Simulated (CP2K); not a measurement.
**Core excitations of formyl fluoride**

Aim: the absorption lines of gas-phase formyl fluoride (F K and C K edges), atom by atom, and how they depend on functional, basis and the core-level correction.

Main program and level: CP2K 2026.2; linear-response TDDFT with core-valence separation, all-electron GAPW.

### Step 1. Starting point

Bond lengths: F1–C2 1.339 Å, C2–O3 1.221 Å, C2–H4 1.101 Å. Angles: F1–C2–O3 117.7°, F1–C2–H4 118.1°, O3–C2–H4 124.3°.

### Step 2. Relaxing the start structure

The start structure is a rough guess, built from the bonding pattern.

The input, run.inp:

```
&GLOBAL
  PROJECT mol
  RUN_TYPE GEO_OPT
  PRINT_LEVEL LOW
  PREFERRED_DIAG_LIBRARY SCALAPACK
&END GLOBAL
&MOTION
  &GEO_OPT
    OPTIMIZER BFGS
    MAX_ITER 60
    MAX_FORCE 6.0E-4
    MAX_DR 6.0E-3
    RMS_DR 3.0E-3
  &END GEO_OPT
&END MOTION
&FORCE_EVAL
  &DFT
    BASIS_SET_FILE_NAME BASIS_MOLOPT_UZH
    POTENTIAL_FILE_NAME POTENTIAL_UZH
    CHARGE 0
    &MGRID
      CUTOFF 320
      REL_CUTOFF 40
    &END MGRID
    &SCF
      EPS_SCF 1.0E-6
      MAX_SCF 60
    &END SCF
    &XC
      &XC_FUNCTIONAL PBE
      &END XC_FUNCTIONAL
    &END XC
  &END DFT
  &SUBSYS
    &CELL
      ABC 10 10 10
      PERIODIC XYZ
    &END CELL
    &TOPOLOGY
      &CENTER_COORDINATES
      &END CENTER_COORDINATES
    &END TOPOLOGY
    &COORD
      F     1.223300   -0.362300   -0.009500
      C    -0.052100    0.045600    0.000500
      O    -0.921600   -0.811600    0.003300
      H    -0.249500    1.128300    0.005700
    &END COORD
    &KIND F
      BASIS_SET TZV2P-MOLOPT-PBE-GTH-q7
      POTENTIAL GTH-PBE-q7
    &END KIND
    &KIND C
      BASIS_SET TZV2P-MOLOPT-PBE-GTH-q4
      POTENTIAL GTH-PBE-q4
    &END KIND
    &KIND O
      BASIS_SET TZV2P-MOLOPT-PBE-GTH-q6
      POTENTIAL GTH-PBE-q6
    &END KIND
    &KIND H
      BASIS_SET TZV2P-MOLOPT-PBE-GTH-q1
      POTENTIAL GTH-PBE-q1
    &END KIND
  &END SUBSYS
&END FORCE_EVAL
```

Started as:

```bash
OMP_NUM_THREADS=2 cp2k.psmp -i run.inp -o run.out
```

Numbers of over 12 decimals in the logs are rounded to 6 here.

The log of the run:

```text
 [... set-up and first SCF ...]
    15 DIIS/Diag.  0.97E-06    0.3     0.00000077       -46.5408370298 -1.49E-12
  *** SCF run converged in    15 steps ***
  Electronic density on regular grids:        -18.0000008259       -0.0000008259
  Core density on regular grids:               17.9999999994       -0.0000000006
  Total charge density on r-space grids:       -0.0000008265
  Total charge density g-space grids:          -0.0000008265
  Overlap energy of the core charge distribution:               5.86757e-07
[...]
Total charge density on r-space grids:        0.0000038227
  Total charge density g-space grids:           0.0000038227
  Overlap energy of the core charge distribution:               9.58426e-07
  Self energy of the core charge distribution:               -120.632967
  Core Hamiltonian energy:                                     34.464178
  Hartree energy:                                              49.805774
  Exchange-correlation energy:                                -10.182577
  Total energy:                                               -46.545591
 ENERGY| Total FORCE_EVAL ( QS ) energy [hartree]            -46.545591
```

Elapsed: 56 s, on 2 threads of Arm Neoverse V2, shared host; peak memory 0.59 GiB; 1.7 min of CPU time.

The optimisation converged. Bond lengths (Å): F1–C2 1.382, C2–O3 1.192, C–H 1.102.

### Step 3. F K edge, PBEh(45%), aug-cc-pVTZ

One atom of each bonding pattern is excited: F1 (bonded to C).

The input, run.inp:

```
&GLOBAL
  PROJECT mol
  RUN_TYPE ENERGY
  PRINT_LEVEL LOW
  PREFERRED_DIAG_LIBRARY SCALAPACK
&END GLOBAL
&FORCE_EVAL
  &DFT
    BASIS_SET_FILE_NAME EMSL_BASIS_SETS
    POTENTIAL_FILE_NAME POTENTIAL
    AUTO_BASIS RI_XAS MEDIUM
    CHARGE 0
    &MGRID
      CUTOFF 300
      REL_CUTOFF 50
      NGRIDS 5
    &END MGRID
    &QS
      METHOD GAPW
    &END QS
    &POISSON
      PERIODIC NONE
      PSOLVER WAVELET
    &END POISSON
    &SCF
      SCF_GUESS ATOMIC
      EPS_SCF 1.0E-07
      MAX_SCF 60
    &END SCF
    &XC
      &XC_FUNCTIONAL
        &HYB_GGA_XC_PBEH
          _BETA 0.45
        &END HYB_GGA_XC_PBEH
      &END XC_FUNCTIONAL
      &HF
        FRACTION 0.45
        &MEMORY
          MAX_MEMORY 3600
        &END MEMORY
      &END HF
    &END XC
    &XAS_TDP
      &DONOR_STATES
        DEFINE_EXCITED BY_INDEX
        ATOM_LIST 1
        STATE_TYPES 1s
        N_SEARCH 3
        LOCALIZE
      &END DONOR_STATES
      TAMM_DANCOFF T
      N_EXCITED 30
      GRID F 150 200
      &KERNEL
        RI_REGION 3
        &XC_FUNCTIONAL
          &HYB_GGA_XC_PBEH
            _BETA 0.45
          &END HYB_GGA_XC_PBEH
        &END XC_FUNCTIONAL
        &EXACT_EXCHANGE
          FRACTION 0.45
        &END EXACT_EXCHANGE
      &END KERNEL
    &END XAS_TDP
    &LOCALIZE
    &END LOCALIZE
  &END DFT
  &SUBSYS
    &CELL
      ABC 11 11 11
      PERIODIC NONE
    &END CELL
    &TOPOLOGY
      &CENTER_COORDINATES
      &END CENTER_COORDINATES
    &END TOPOLOGY
    &COORD
      F     1.255565   -0.279857   -0.002925
      C    -0.095828    0.007504   -0.000024
      O    -0.943964   -0.830656   -0.002665
      H    -0.215773    1.103008    0.005614
    &END COORD
    &KIND F
      BASIS_SET aug-cc-pVTZ
      POTENTIAL ALL
    &END KIND
    &KIND C
      BASIS_SET aug-cc-pVTZ
      POTENTIAL ALL
    &END KIND
    &KIND O
      BASIS_SET aug-cc-pVTZ
      POTENTIAL ALL
    &END KIND
    &KIND H
      BASIS_SET aug-cc-pVTZ
      POTENTIAL ALL
    &END KIND
  &END SUBSYS
&END FORCE_EVAL
```

The log of the run:

```text
[banner, memory and clock lines left out]
 [... set-up lines ...]
 [... banner ...]
 TOTAL NUMBERS AND MAXIMUM NUMBERS
  Total number of            - Atomic kinds:                                   4
                             - Atoms:                                          4
                             - Shell sets:                                    48
                             - Shells:                                        51
                             - Primitive Cartesian functions:                 77
                             - Cartesian basis functions:                    190
                             - Spherical basis functions:                    161
  Maximum angular momentum of the orbital basis functions:                     3
 SCF PARAMETERS         Density guess:                                    ATOMIC
                        max_scf:                                              60
                        max_scf_history:                                       0
                        max_diis:                                              4
                        eps_scf:                                        1.00E-07
                        eps_scf_history:                                0.00E+00
                        eps_diis:                                       1.00E-01
                        eps_eigval:                                     1.00E-05
                        level_shift [a.u.]:                             0.000000
                        Mixing method:                           DIRECT_P_MIXING
                        No outer SCF
 Extrapolation method: initial_guess
 Number of electrons:                                                         24
 Number of occupied orbitals:                                                 12
 Number of molecular orbitals:                                                12
 Number of orbital functions:                                                161
 Number of independent orbital functions:                                    161
 SCF WAVEFUNCTION OPTIMIZATION
  Step     Update method      Time    Convergence         Total energy    Change
     1 P_Mix/Diag. 0.40E+00   10.4     0.21581800      -213.9887320058 -2.14E+02
     2 P_Mix/Diag. 0.40E+00    1.3     0.11680578      -213.7768364172  2.12E-01
     3 P_Mix/Diag. 0.40E+00    1.3     0.07325837      -213.6930217628  8.38E-02
     4 DIIS/Diag.  0.13E-01    1.3     0.04497905      -213.6588018786  3.42E-02
     5 DIIS/Diag.  0.27E-01    1.2     0.01427492      -213.6305625415  2.82E-02
     6 DIIS/Diag.  0.57E-01    1.2     0.01333266      -213.6279981740  2.56E-03
     7 DIIS/Diag.  0.30E-01    1.2     0.01343091      -213.6304329221 -2.43E-03
     8 DIIS/Diag.  0.34E-02    1.2     0.00161395      -213.6313789620 -9.46E-04
     9 DIIS/Diag.  0.12E-02    1.3     0.00009591      -213.6313896365 -1.07E-05
    10 DIIS/Diag.  0.19E-03    1.2     0.00003523      -213.6313899377 -3.01E-07
    11 DIIS/Diag.  0.13E-03    1.2     0.00001198      -213.6313899424 -4.72E-09
    12 DIIS/Diag.  0.16E-04    1.2     0.00000287      -213.6313899484 -6.00E-09
    13 DIIS/Diag.  0.50E-05    1.2     0.00000139      -213.6313899486 -1.87E-10
    14 DIIS/Diag.  0.57E-05    1.2     0.00000079      -213.6313899486 -3.45E-11
    15 DIIS/Diag.  0.37E-05    1.2     0.00000054      -213.6313899486 -1.73E-12
    16 DIIS/Diag.  0.19E-05    1.3     0.00000023      -213.6313899486 -4.95E-12
    17 DIIS/Diag.  0.49E-06    1.3     0.00000010      -213.6313899486 -1.19E-12
    18 DIIS/Diag.  0.14E-06    1.2     0.00000002      -213.6313899486  1.02E-12
  *** SCF run converged in    18 steps ***
  Electronic density on regular grids:        -18.0069381401        5.9930618599
  Core density on regular grids:               24.0000000000        0.0000000000
  Hard and soft densities (Lebedev):         -113.7361668495     -107.7431053328
  Total Rho_soft + Rho1_hard - Rho1_soft      -23.9999996568
  Total charge density (r-space):               0.0000003432
  Total Rho_soft + Rho0_soft (g-space):         0.0000002478
  Overlap energy of the core charge distribution:               3.59254e-06
  Self energy of the core charge distribution:               -207.996730
  Core Hamiltonian energy:                                    -18.187240
  Hartree energy:                                              56.651057
  Exchange-correlation energy:                                 -5.856775
  Hartree-Fock Exchange energy:                               -10.686366
  GAPW| Exc from hard and soft atomic rho1:                    -8.016260
  GAPW| local Eh = 1 center integrals:                        -19.539080
  Total energy:                                              -213.631390
  !===========================================================================!
  !                              XAS TDP                                      !
  !    Starting TDDFPT driven X-rays absorption spectroscopy calculations     !
  !===========================================================================!
  # Create and initialize the XAS_TDP environment
 LOCALIZE| The spread relative to a set of orbitals is computed
 LOCALIZE| Orbitals to be localized: Those with index between          1 and        3
 LOCALIZE| Spread defined by the Berry phase operator
 LOCALIZE| Optimal unitary transformation generated by Jacobi algorithm
  XAS_TDP| Reference calculation: Restricted Closed-Shell Kohn-Sham
  XAS_TDP| Tamm-Dancoff Approximation (TDA): On
  XAS_TDP| Transition Dipole Representation: VELOCITY
  XAS_TDP| EPS_PGF_XAS: 1.0E-05 (= EPS_PGF_ORB)
  XAS_TDP| EPS_FILTER: 1.0E-10
  XAS_TDP| Radial Grid(s) Info: Kind,  na,  nr
                                   F, 150, 200
  XAS_TDP| RI Region's Radius:  3.00 Ang
  XAS_TDP| XC Kernel Functional(s) used for the kernel:
 [... set-up lines ...]
  XAS_TDP| Exact Exchange Kernel: Yes
  EXACT_EXCHANGE| Scale: 0.450
  EXACT_EXCHANGE| Potential : Coulomb
  EXACT_EXCHANGE| EPS_SCREENING: 1.0E-08
  XAS_TDP| Overlap matrix occupation:  1.00
  # Localizing core orbitals for better identification
    Spread Functional     sum_in -w_i ln(|z_in|^2)    sum_in w_i(1-|z_in|^2)
                          sum_in w_i(1-|z_in|^2)/n
    Initial Spread (Berry) :                 0.1938705285        0.1936526921
                                             0.0645508974
    Localization by iterative Jacobi rotation
    Localization  for spin   1 converged in      1 iterations
    Spread Functional     sum_in -w_i ln(|z_in|^2)    sum_in w_i(1-|z_in|^2)
                          sum_in w_i(1-|z_in|^2)/n
    Total Spread (Berry) :                   0.1938704492        0.1936526130
                                             0.0645508710
  # Diagonalize localized MOs wrt the KS matrix in the subspace of each excited
    atom for better donor state identification.
  # Assign the relevant subset of the    3  lowest energy MOs to excited atoms
                    Associated    Associated        Distance to   MO spread (Ang^2)
  Spin  MO index    atom index     atom kind    MO center (Ang)   -w_i ln(|z_ij|^2)
     1         1             1             F          8.526E-05           1.172E-02
  # Integrating the xc kernel on the atomic grids ...
      Excited atom, natoms in RI_REGION:
                 1                    4
  # Computing the RI 3-center Coulomb integrals ...
  # Computing the RI 3-center Exchange integrals for batch    1(/   1) of 1 atoms of kind: F
  # Start of calculations for donor state of type 1s for atom   1 of kind F
    The following localized MO(s) have been associated with the donor state(s)
    based on the overlap with the components of a minimal STO basis:
                                             Spin   MO index     overlap(sum)
                                                1          1          0.99914
    The next best overlap for spin 1 is 0.00000 for MO with index    1
    Mulliken population analysis retricted to the associated MO(s) yields:
                                                  Spin  MO index     charge
                                                     1         1      1.000
    Calculations done:
    First singlet XAS excitation energy (eV):                681.631096
  !===========================================================================!
  !     End of TDDFPT driven X-rays absorption spectroscopy calculations      !
  !===========================================================================!
 ENERGY| Total FORCE_EVAL ( QS ) energy [hartree]           -213.631390
```

Elapsed: 37 s, on 2 threads; peak memory 1.6 GiB; 64 s of CPU time.

161 basis functions. The leading line of an atom is its first one with 35 % of the strongest within 2.5 eV of its lowest line over the strength cut. The first lines with a strength over 0.0015, states within 0.01 eV together:

| atom | energy (eV) | states | strength, one atom |
| --- | --- | --- | --- |
| F1 (bonded to C) | 681.63 | 1 | 0.0130 |
|  | 683.69 | 1 | 0.0304 |
|  | 684.61 | 1 | 0.0020 |
|  | 685.82 | 1 | 0.0058 |
|  | 685.97 | 1 | 0.0088 |
|  | 688.06 | 1 | 0.0024 |
|  | 688.22 | 1 | 0.0041 |

On this uncorrected scale the thresholds (GW2X ionisation energy less its shift, from the run below) lie at F1 686.5 eV; lines above them are discretised continuum.

Broadened with Gaussians of full width 0.5 eV, alike atoms added (oscillator strength per eV; rows of zeros left out):

| E (eV) | sum |
| --- | --- |
| 681.25 | 0.005 |
| 681.50 | 0.020 |
| 681.75 | 0.021 |
| 682.00 | 0.005 |
| 683.25 | 0.007 |
| 683.50 | 0.038 |
| 683.75 | 0.055 |
| 684.00 | 0.020 |
| 684.25 | 0.003 |
| 684.50 | 0.003 |
| 684.75 | 0.003 |
| 685.00 | 0.001 |
| 685.50 | 0.005 |
| 685.75 | 0.021 |
| 686.00 | 0.025 |
| 686.25 | 0.009 |
| 686.50 | 0.001 |
| 687.75 | 0.002 |
| 688.00 | 0.011 |
| 688.25 | 0.021 |
| 688.50 | 0.018 |
| 688.75 | 0.006 |
| 689.00 | 0.002 |
| 689.25 | 0.002 |
| 689.50 | 0.002 |
| 689.75 | 0.005 |
| 690.00 | 0.010 |
| 690.25 | 0.010 |
| 690.50 | 0.006 |
| 690.75 | 0.004 |
| 691.00 | 0.002 |
| 691.25 | 0.002 |
| 691.50 | 0.002 |
| 691.75 | 0.001 |
| 692.00 | 0.002 |
| 692.25 | 0.005 |
| 692.50 | 0.003 |
| 692.75 | 0.002 |
| 693.00 | 0.001 |
| 693.25 | 0.002 |
| 693.50 | 0.003 |
| 693.75 | 0.001 |
| 694.50 | 0.003 |
| 694.75 | 0.013 |
| 695.00 | 0.016 |
| 695.25 | 0.006 |
| 695.50 | 0.001 |

### Step 4. GW2X correction, F K edge

Changed: GW2X switched on. The orbitals of the earlier run with this functional and basis are copied in, so most of the SCF is skipped.

run.inp: that of step 3 with these lines changed.

```diff
@@ -25,3 +25,3 @@
     &SCF
-      SCF_GUESS ATOMIC
+      SCF_GUESS RESTART
       EPS_SCF 1.0E-07
@@ -64,2 +64,4 @@
       &END KERNEL
+      &GW2X
+      &END GW2X
     &END XAS_TDP
```

The log of the run:

```text
 [... SCF ...]
 Total energy:                                              -213.631390
 [...]
  # Start of calculations for donor state of type 1s for atom   1 of kind F
    The following localized MO(s) have been associated with the donor state(s)
    based on the overlap with the components of a minimal STO basis:
                                             Spin   MO index     overlap(sum)
                                                1          1          0.99914
    The next best overlap for spin 1 is 0.00000 for MO with index    1
    Mulliken population analysis retricted to the associated MO(s) yields:
                                                  Spin  MO index     charge
                                                     1         1      1.000
    - GW2X correction for donor MO with spin  1 and MO index    1:
                             iteration                convergence (eV)
                                     1                       20.713653
                                     2                        5.420469
                                     3                        0.125871
                                     4                        0.000056
      Final GW2X shift for this donor MO (eV):   4.022010
    Calculations done:
    First singlet XAS excitation energy (eV):                685.653106
    Ionization potentials for XPS (GW2X):                    690.495857
  !===========================================================================!
  !     End of TDDFPT driven X-rays absorption spectroscopy calculations      !
  !===========================================================================!
 ENERGY| Total FORCE_EVAL ( QS ) energy [hartree]           -212.819469
```

It took 17 s on 2 threads; peak memory 1.7 GiB.

The closing ENERGY line (-212.819 Ha) differs from the SCF total energy (-213.631 Ha); it is printed after the GW2X step and isn't used here.

Against PBEh(45%) in aug-cc-pVTZ, the leading line moves by +4.02 eV, to 685.65 eV.

| atom | GW2X shift (eV) | core ionisation energy (eV) | leading line (eV) | term value (eV) |
| --- | --- | --- | --- | --- |
| F1 | 4.02 | 690.50 | 685.65 | 4.85 |

### Step 5. C K edge, PBEh(45%), aug-cc-pVTZ

One atom of each bonding pattern is excited: C2 (bonded to F, O and H).

run.inp: that of step 4 with these lines changed.

```diff
@@ -45,3 +45,3 @@
         DEFINE_EXCITED BY_INDEX
-        ATOM_LIST 1
+        ATOM_LIST 2
         STATE_TYPES 1s
@@ -52,3 +52,3 @@
       N_EXCITED 30
-      GRID F 150 200
+      GRID C 150 200
       &KERNEL
@@ -64,4 +64,2 @@
       &END KERNEL
-      &GW2X
-      &END GW2X
     &END XAS_TDP
```

The log of the run:

```text
 [... SCF ...]
 Total energy:                                              -213.631390
 [...]
  # Start of calculations for donor state of type 1s for atom   2 of kind C
    The following localized MO(s) have been associated with the donor state(s)
    based on the overlap with the components of a minimal STO basis:
                                             Spin   MO index     overlap(sum)
                                                1          3          1.00753
    The next best overlap for spin 1 is 0.00000 for MO with index    1
    Mulliken population analysis retricted to the associated MO(s) yields:
                                                  Spin  MO index     charge
                                                     1         3      1.009
    Calculations done:
    First singlet XAS excitation energy (eV):                283.157864
  !===========================================================================!
  !     End of TDDFPT driven X-rays absorption spectroscopy calculations      !
  !===========================================================================!
 ENERGY| Total FORCE_EVAL ( QS ) energy [hartree]           -213.631390
```

Wall time 16 s (2 threads); peak memory 1.6 GiB.

161 basis functions. The leading line of an atom is its first one with 35 % of the strongest within 2.5 eV of its lowest line over the strength cut. The first lines with a strength over 0.0015, states within 0.01 eV together:

| atom | energy (eV) | states | strength, one atom |
| --- | --- | --- | --- |
| C2 (bonded to F, O and H) | 283.16 | 1 | 0.0782 |
|  | 288.38 | 1 | 0.0318 |
|  | 288.50 | 1 | 0.0279 |
|  | 289.99 | 1 | 0.0100 |
|  | 290.19 | 1 | 0.0058 |
|  | 290.71 | 1 | 0.0185 |
|  | 291.38 | 1 | 0.0066 |

On this uncorrected scale the thresholds (GW2X ionisation energy less its shift, from the run below) lie at C2 291.0 eV; lines above them are discretised continuum.

Broadened with Gaussians of full width 0.5 eV, alike atoms added (oscillator strength per eV; rows of zeros left out):

| E (eV) | sum |
| --- | --- |
| 282.50 | 0.001 |
| 282.75 | 0.023 |
| 283.00 | 0.111 |
| 283.25 | 0.133 |
| 283.50 | 0.040 |
| 283.75 | 0.003 |
| 287.75 | 0.001 |
| 288.00 | 0.015 |
| 288.25 | 0.075 |
| 288.50 | 0.103 |
| 288.75 | 0.040 |
| 289.00 | 0.004 |
| 289.50 | 0.001 |
| 289.75 | 0.011 |
| 290.00 | 0.026 |
| 290.25 | 0.022 |
| 290.50 | 0.026 |
| 290.75 | 0.035 |
| 291.00 | 0.016 |
| 291.25 | 0.012 |
| 291.50 | 0.011 |
| 291.75 | 0.006 |
| 292.00 | 0.013 |
| 292.25 | 0.012 |
| 292.50 | 0.007 |
| 292.75 | 0.009 |
| 293.00 | 0.006 |
| 293.25 | 0.004 |
| 293.50 | 0.007 |
| 293.75 | 0.009 |
| 294.00 | 0.008 |
| 294.25 | 0.008 |
| 294.50 | 0.018 |
| 294.75 | 0.022 |
| 295.00 | 0.012 |
| 295.25 | 0.004 |
| 295.50 | 0.003 |
| 295.75 | 0.001 |
| 296.00 | 0.002 |
| 296.25 | 0.010 |
| 296.50 | 0.018 |
| 296.75 | 0.012 |
| 297.00 | 0.012 |

[end of part 1 of 3]

[Banner, clock and machine lines of the logs are left out without a mark of their own.]

[Logs are printed without paths, hosts, clocks, repeated set-up lines and the standing remarks that a program may print on its own settings, such as how far it seeks lower states.]

[Hosts, paths, dates, database ids (printed as entryN), source tags and the programs' standing remarks are cut or masked in the printed files.]
